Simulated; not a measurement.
## KZnF3 (001), ZnF2 faces on Ag(100): work function and capacitance: cost of one run

Plane-wave DFT, LDA, built-in PAW. The cell holds 16 atoms.

Contents of input.yaml:

```yaml
crystal:
  lattice:
    - [4.05, 0.0, 0.0]
    - [0.0, 4.05, 0.0]
    - [0.0, 0.0, 31.0369263866]
  atoms:
    - { symbol: Ag, position: [0.0, 0.5, 0.2899771675] }
    - { symbol: Ag, position: [0.5, 0.0, 0.2899771675] }
    - { symbol: Ag, position: [0.0, 0.0, 0.3563865181] }
[... 7 atom lines left out ...]
    - { symbol: F, position: [0.0, 0.5, 0.5631996272] }
    - { symbol: K, position: [0.5, 0.5, 0.626905137] }
    - { symbol: F, position: [0.0, 0.0, 0.6253642944] }
    - { symbol: Zn, position: [0.0, 0.0, 0.6877186429] }
    - { symbol: F, position: [0.5, 0.0, 0.6895155109] }
    - { symbol: F, position: [0.0, 0.5, 0.6895155109] }
kpoints:
  mp_grid: { grid: [8, 8, 1] }
hamiltonian:
  xc: lda
scf:
  occupations: { method: fermi_dirac, width: 0.1 }
  convergence: { dr2_threshold: 1.0e-10 }
efield:
  axis: 3
  dipole_correction: true
  ramp_position: 0.9429
  ramp_width: 0.0845
  amplitude: -0.1
output:
  write_potential: true
  write_density: true
  volumetric_format: npy
```

Launch:

```console
$ dft run input.yaml --threads 4 --pin off --max-ram 12288MiB --backend cpu --events-out ev --progress --plain --runs-dir out
```

The cutoff in use is 420 eV. For reference, a run of the same kind (21 atoms, 15 k-points, 158 bands and 11,277 plane waves; 15 SCF cycles) took 99 s and 2.7 GiB on the same hardware.

What time and memory should one allow on 4 threads of Arm Neoverse V1, shared host?

A cutoff of 420 eV is a sphere of radius 10.5 Å⁻¹, so a cell of 509 Å³ holds about V·G³/6π² = 9,949 plane waves. At two electrons a band, the 220 electrons need 110 bands, and 22 more are carried. Symmetry cuts the 8×8×1 mesh from 64 to 15 points. The run has 15 k-points, 132 bands and 9,951 plane waves. Taking the work of a cycle as k-points × spins × bands × plane waves, that is 0.74 times the reference, or 73 s at the reference's 15 cycles. The run needed as many. One copy of the wavefunctions takes 0.29 GiB at 16 bytes a coefficient, against 0.4 GiB in the reference; grids, projectors and work arrays come on top. Measured: about 64 s, with a peak of 2.1 GiB. The estimate holds within 25 %.

[Logs are printed without paths, hosts, clocks, repeated set-up lines and the standing remarks that a program may print on its own settings, such as how far it seeks lower states.]

[Hosts, paths, dates, database ids (printed as entryN), source tags and the programs' standing remarks are cut or masked in the printed files.]

[Maps of the electrostatic potential energy from the program leave out the sawtooth potential of an applied field or a dipole correction, so their vacuum need not be flat; planar profiles and work functions include it.]
